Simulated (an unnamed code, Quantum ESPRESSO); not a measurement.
# honeycomb GeSe, 1 layer: capacitance across a vacuum gap, part 4 of 5

Aim: potential against charge for honeycomb GeSe, 1 layer facing a metal electrode, and the capacitance that follows.

Quantum ESPRESSO 7.5; plane-wave DFT, PBE, GBRV ultrasoft pseudopotentials; geometry by the unnamed code with PAW datasets.

So far. Step 8 (Self-consistent run: charge 0.07 e): The electrode's potential over the Fermi level goes from 7.389 to 9.401 eV, the far face's from 5.881 to 5.858 eV. Step 8 (Self-consistent run: charge 0.07 e): Gauss's law asks for a slope of 180.95 q/A = 1.086 eV/Å in the gap; the run gives 1.084.

### 10. Self-consistent run: between two electrodes with a field of -0.004 Ry/bohr

bc2 puts electrodes at both ends of the cell; esm_efield times the cell length sets the bias between them, and the slab stays neutral.

Contents of bc2.in:

```
&control
  prefix = 'bc2'
  outdir = './out'
  pseudo_dir = './pseudo'
  calculation = 'scf'
  tprnfor = .true.
/
&system
  ibrav = 0
  nat = 2
  ntyp = 2
  ecutwfc = 40
  ecutrho = 200
  occupations = 'smearing'
  smearing = 'fd'
  degauss = 0.004
  assume_isolated = 'esm'
  esm_bc = 'bc2'
  esm_efield = -0.004
/
&electrons
  conv_thr = 1e-07
  mixing_beta = 0.4
  electron_maxstep = 120
  mixing_mode = 'local-TF'
/
ATOMIC_SPECIES
  Se  78.9710  se_pbe_v1.uspp.F.UPF
  Ge  72.6300  ge_pbe_v1.4.uspp.F.UPF
CELL_PARAMETERS angstrom
  3.67022841342728 0.00000000000000 -0.00000000000000
  -1.83511420671364 3.17851104371948 -0.00000000000000
  -0.00000000000000 -0.00000000000000 17.45000000000000
ATOMIC_POSITIONS crystal
  Se  0.666666666667 0.333333333333 -0.041332864336
  Ge  0.333333333333 0.666666666667 0.041332864336
K_POINTS automatic
  30 30 1 0 0 0
```

Started as:

```
$ OMP_NUM_THREADS=1 mpirun -n 4 pw.x -nk 4 -in bc2.in > bc2.out
```

Output:

```text
[banner, memory and clock lines left out]
Program PWSCF v.7.5 starts
[citation notice left out]

[...]
Message from routine setup:
[...]
bravais-lattice index     =            0
     lattice parameter (alat)  =       6.9357  a.u.
     unit-cell volume          =    1373.7536 (a.u.)^3
     number of atoms/cell      =            2
     number of atomic types    =            2
     number of electrons       =        20.00
     number of Kohn-Sham states=           14
     kinetic-energy cutoff     =      40.0000  Ry
     charge density cutoff     =     200.0000  Ry
     scf convergence threshold =      1.0E-07
     mixing beta               =       0.4000
     number of iterations used =            8  local-TF  mixing
     Exchange-correlation=  SLA  PW   PBX  PBC
                           (   1   4   3   4   0   0   0)

     Effective Screening Medium Method
     Boundary Conditions: Metal-Slab-Metal
     total charge in unit cell        =   0.0000
     field strength                   =  -0.0040 Ry/a.u.
     grid points for fit at edges     =        4

[...]
PseudoPot. # 1 for Se read from file:
     ./pseudo/se_pbe_v1.uspp.F.UPF
     Pseudo is Ultrasoft + core correction, Zval =  6.0
     Generated by new atomic code, or converted to UPF format
     Using radial grid of  877 points,  6 beta functions with:
                l(1) =   0
                l(2) =   0
                l(3) =   1
                l(4) =   1
                l(5) =   2
                l(6) =   2
     Q(r) pseudized with  8 coefficients,  rinner =    1.300   1.300   1.300
                                                       1.300   1.300

     PseudoPot. # 2 for Ge read from file:
     ./pseudo/ge_pbe_v1.4.uspp.F.UPF
     Pseudo is Ultrasoft + core correction, Zval = 14.0
     Generated by new atomic code, or converted to UPF format
     Using radial grid of  873 points,  6 beta functions with:
                l(1) =   0
                l(2) =   0
                l(3) =   1
                l(4) =   1
                l(5) =   2
                l(6) =   2
     Q(r) pseudized with  8 coefficients,  rinner =    1.400   1.400   1.400
                                                       1.400   1.400

     atomic species   valence    mass     pseudopotential
     Se                6.00    78.97100     Se( 1.00)
     Ge               14.00    72.63000     Ge( 1.00)

      6 Sym. Ops. (no inversion) found

[...]
number of k points=    91  Fermi-Dirac smearing, width (Ry)=  0.0040
[...]
Dense  grid:    65633 G-vectors     FFT dimensions: (  32,  32, 150)

     Smooth grid:    46717 G-vectors     FFT dimensions: (  27,  27, 135)

     Initial potential from superposition of free atoms

     starting charge      19.9991, renormalised to      20.0000

     negative rho (up, down):  2.153E-04 0.000E+00
     Starting wfcs are   13 randomized atomic wfcs +    1 random wfcs

     Self-consistent Calculation

     iteration #  1     ecut=    40.00 Ry     beta= 0.40
     Davidson diagonalization with overlap
     c_bands:  1 eigenvalues not converged
     ethr =  1.00E-02,  avg # of iterations = 15.4

     Threshold (ethr) on eigenvalues was too large:
     Diagonalizing with lowered threshold

     Davidson diagonalization with overlap
     c_bands:  1 eigenvalues not converged
     c_bands:  1 eigenvalues not converged
     c_bands:  1 eigenvalues not converged
     ethr =  3.89E-04,  avg # of iterations = 12.5

     negative rho (up, down):  2.716E-05 0.000E+00

     total energy              =    -257.27648452 Ry
     estimated scf accuracy    <       0.06132654 Ry

     iteration #  2     ecut=    40.00 Ry     beta= 0.40
[...]
negative rho (up, down):  1.449E-05 0.000E+00

[...]
total energy              =    -257.27068473 Ry
     estimated scf accuracy    <       0.02729505 Ry

     iteration #  3     ecut=    40.00 Ry     beta= 0.40
[...]
negative rho (up, down):  6.170E-06 0.000E+00

[...]
total energy              =    -257.27779664 Ry
     estimated scf accuracy    <       0.00155316 Ry

     iteration #  4     ecut=    40.00 Ry     beta= 0.40
[...]
c_bands:  1 eigenvalues not converged
     c_bands:  1 eigenvalues not converged
     c_bands:  1 eigenvalues not converged
     c_bands:  1 eigenvalues not converged
     c_bands:  1 eigenvalues not converged
     c_bands:  2 eigenvalues not converged
     c_bands:  1 eigenvalues not converged
     c_bands:  2 eigenvalues not converged
     c_bands:  1 eigenvalues not converged
     c_bands:  1 eigenvalues not converged
     c_bands:  1 eigenvalues not converged
     c_bands:  1 eigenvalues not converged
     c_bands:  1 eigenvalues not converged
     c_bands:  1 eigenvalues not converged
     c_bands:  1 eigenvalues not converged
     c_bands:  1 eigenvalues not converged
     c_bands:  1 eigenvalues not converged
     c_bands:  1 eigenvalues not converged
     c_bands:  1 eigenvalues not converged
     c_bands:  1 eigenvalues not converged
     c_bands:  1 eigenvalues not converged
     c_bands:  2 eigenvalues not converged
     c_bands:  2 eigenvalues not converged
[...]
negative rho (up, down):  4.906E-06 0.000E+00

[...]
total energy              =    -257.28108710 Ry
     estimated scf accuracy    <       0.00159724 Ry

     iteration #  5     ecut=    40.00 Ry     beta= 0.40
[...]
c_bands:  1 eigenvalues not converged
     c_bands:  1 eigenvalues not converged
     c_bands:  1 eigenvalues not converged
     c_bands:  1 eigenvalues not converged
     c_bands:  1 eigenvalues not converged
     c_bands:  1 eigenvalues not converged
     c_bands:  1 eigenvalues not converged
     c_bands:  1 eigenvalues not converged
     c_bands:  1 eigenvalues not converged
     c_bands:  1 eigenvalues not converged
     c_bands:  1 eigenvalues not converged
     c_bands:  1 eigenvalues not converged
     c_bands:  1 eigenvalues not converged
     c_bands:  1 eigenvalues not converged
     c_bands:  1 eigenvalues not converged
     c_bands:  1 eigenvalues not converged
     c_bands:  1 eigenvalues not converged
     c_bands:  1 eigenvalues not converged
     c_bands:  1 eigenvalues not converged
[...]
negative rho (up, down):  2.248E-06 0.000E+00

[...]
total energy              =    -257.28042702 Ry
     estimated scf accuracy    <       0.00173205 Ry

     iteration #  6     ecut=    40.00 Ry     beta= 0.40
[...]
c_bands:  1 eigenvalues not converged
     c_bands:  1 eigenvalues not converged
     c_bands:  1 eigenvalues not converged
     c_bands:  1 eigenvalues not converged
     c_bands:  1 eigenvalues not converged
     c_bands:  1 eigenvalues not converged
     c_bands:  1 eigenvalues not converged
     c_bands:  1 eigenvalues not converged
     c_bands:  1 eigenvalues not converged
     c_bands:  1 eigenvalues not converged
     c_bands:  1 eigenvalues not converged
     c_bands:  1 eigenvalues not converged
     c_bands:  1 eigenvalues not converged
     c_bands:  1 eigenvalues not converged
     c_bands:  1 eigenvalues not converged
[...]
negative rho (up, down):  1.132E-06 0.000E+00

[...]
total energy              =    -257.28064685 Ry
     estimated scf accuracy    <       0.00032408 Ry

[...]
iteration # 14     ecut=    40.00 Ry     beta= 0.40
[...]
c_bands:  1 eigenvalues not converged
[...]
negative rho (up, down):  2.236E-04 0.000E+00

[...]
total energy              =    -257.28049011 Ry
     estimated scf accuracy    <       0.00000013 Ry

     iteration # 15     ecut=    40.00 Ry     beta= 0.40
[...]
c_bands:  1 eigenvalues not converged
     c_bands:  1 eigenvalues not converged
     c_bands:  1 eigenvalues not converged
     c_bands:  1 eigenvalues not converged
     c_bands:  1 eigenvalues not converged
     c_bands:  1 eigenvalues not converged
     c_bands:  1 eigenvalues not converged
     c_bands:  1 eigenvalues not converged
     c_bands:  1 eigenvalues not converged
[...]
negative rho (up, down):  2.175E-04 0.000E+00

[...]
total energy              =    -257.28049441 Ry
     estimated scf accuracy    <       0.00000026 Ry

     iteration # 16     ecut=    40.00 Ry     beta= 0.40
[...]
negative rho (up, down):  2.242E-04 0.000E+00

[...]
total energy              =    -257.28049459 Ry
     estimated scf accuracy    <       0.00000021 Ry

     iteration # 17     ecut=    40.00 Ry     beta= 0.40
[...]
negative rho (up, down):  2.288E-04 0.000E+00

[...]
End of self-consistent calculation

          k = 0.0000 0.0000 0.0000 (  5773 PWs)   bands (ev):

   -30.3091 -30.3091 -30.2632 -30.2632 -30.2513 -20.0117 -13.0119  -6.9373
    -6.7992  -6.7992  -4.2073  -2.1085  -2.1085  -1.5604

          k = 0.0000 0.0385 0.0000 (  5761 PWs)   bands (ev):

   -30.3092 -30.3090 -30.2633 -30.2632 -30.2512 -20.0004 -13.0084  -7.0195
    -6.8261  -6.8215  -4.1114  -2.1623  -2.0868  -1.5414

[...]
the Fermi energy is    -5.5121 ev

!    total energy              =    -257.28049317 Ry
     estimated scf accuracy    <          7.5E-09 Ry
     smearing contrib. (-TS)   =      -0.00000000 Ry
     internal energy E=F+TS    =    -257.28049317 Ry

     The total energy is F=E-TS. E is the sum of the following terms:
     one-electron contribution =   -1913.55389495 Ry
     hartree contribution      =     963.01390846 Ry
     xc contribution           =     -87.87644874 Ry
     ewald contribution        =     781.13594206 Ry

     convergence has been achieved in  17 iterations

     negative rho (up, down):  2.288E-04 0.000E+00

     Forces acting on atoms (cartesian axes, Ry/au):

     atom    1 type  1   force =     0.00000000    0.00000000   -0.00135073
     atom    2 type  2   force =     0.00000000    0.00000000    0.00091437

     Total force =     0.001631     Total SCF correction =     0.000441
     SCF correction compared to forces is large: reduce conv_thr to get better values

[...]
```

Numbers from this step:

| Quantity | Value |
| --- | --- |
| Fermi energy | -5.512 eV |
| slope of the potential below | 0.1684 eV/Å |
| vacuum line at the lower end of the cell, over the Fermi level | 3.717 eV |
| slope of the potential above | 0.1685 eV/Å |
| vacuum line at the upper end of the cell, over the Fermi level | 5.512 eV |

Electrostatic potential energy of an electron; zero at the Fermi level, which the smearing puts inside the gap. The potential energy, planar mean by z:

| z (Å) | potential energy, planar mean (eV) |
| --- | --- |
| -8.5 | 3.76 |
| -8.0 | 3.84 |
| -7.5 | 3.92 |
| -7.0 | 4.01 |
| -6.5 | 4.09 |
| -6.0 | 4.18 |
| -5.5 | 4.26 |
| -5.0 | 4.34 |
| -4.5 | 4.43 |
| -4.0 | 4.51 |
| -3.5 | 4.58 |
| -3.0 | 4.62 |
| -2.5 | 4.51 |
| -2.0 | 3.79 |
| -1.5 | 0.465 |
| -1.0 | -9.76 |
| -0.5 | -11.8 |
| 0.0 | -5.77 |
| 0.5 | -7.43 |
| 1.0 | -6.37 |
| 1.5 | -0.366 |
| 2.0 | 3.12 |
| 2.5 | 4.13 |
| 3.0 | 4.46 |
| 3.5 | 4.61 |
| 4.0 | 4.71 |
| 4.5 | 4.80 |
| 5.0 | 4.88 |
| 5.5 | 4.97 |
| 6.0 | 5.05 |
| 6.5 | 5.14 |
| 7.0 | 5.22 |
| 7.5 | 5.31 |
| 8.0 | 5.39 |
| 8.5 | 5.47 |

The set field of -0.103 V/Å over 17.4 Å is a bias of 1.79 V; the two ends of the cell differ by 1.79 eV. The slope in the vacuum is 0.168 eV/Å in size, more than the set field: the sheet's own dipole step, 0.48 eV at zero charge, adds to what the vacuum must drop, and the slab carries little of it.

(Continued in part 5 of 5.)

[Logs are printed without paths, hosts, clocks, repeated set-up lines and the standing remarks that a program may print on its own settings, such as how far it seeks lower states.]

[Hosts, paths, dates, database ids (printed as entryN), source tags and the programs' standing remarks are cut or masked in the printed files.]

[Maps of the electrostatic potential energy from the unnamed code leave out the sawtooth potential of an applied field or a dipole correction, so their vacuum need not be flat; planar profiles and work functions include it.]
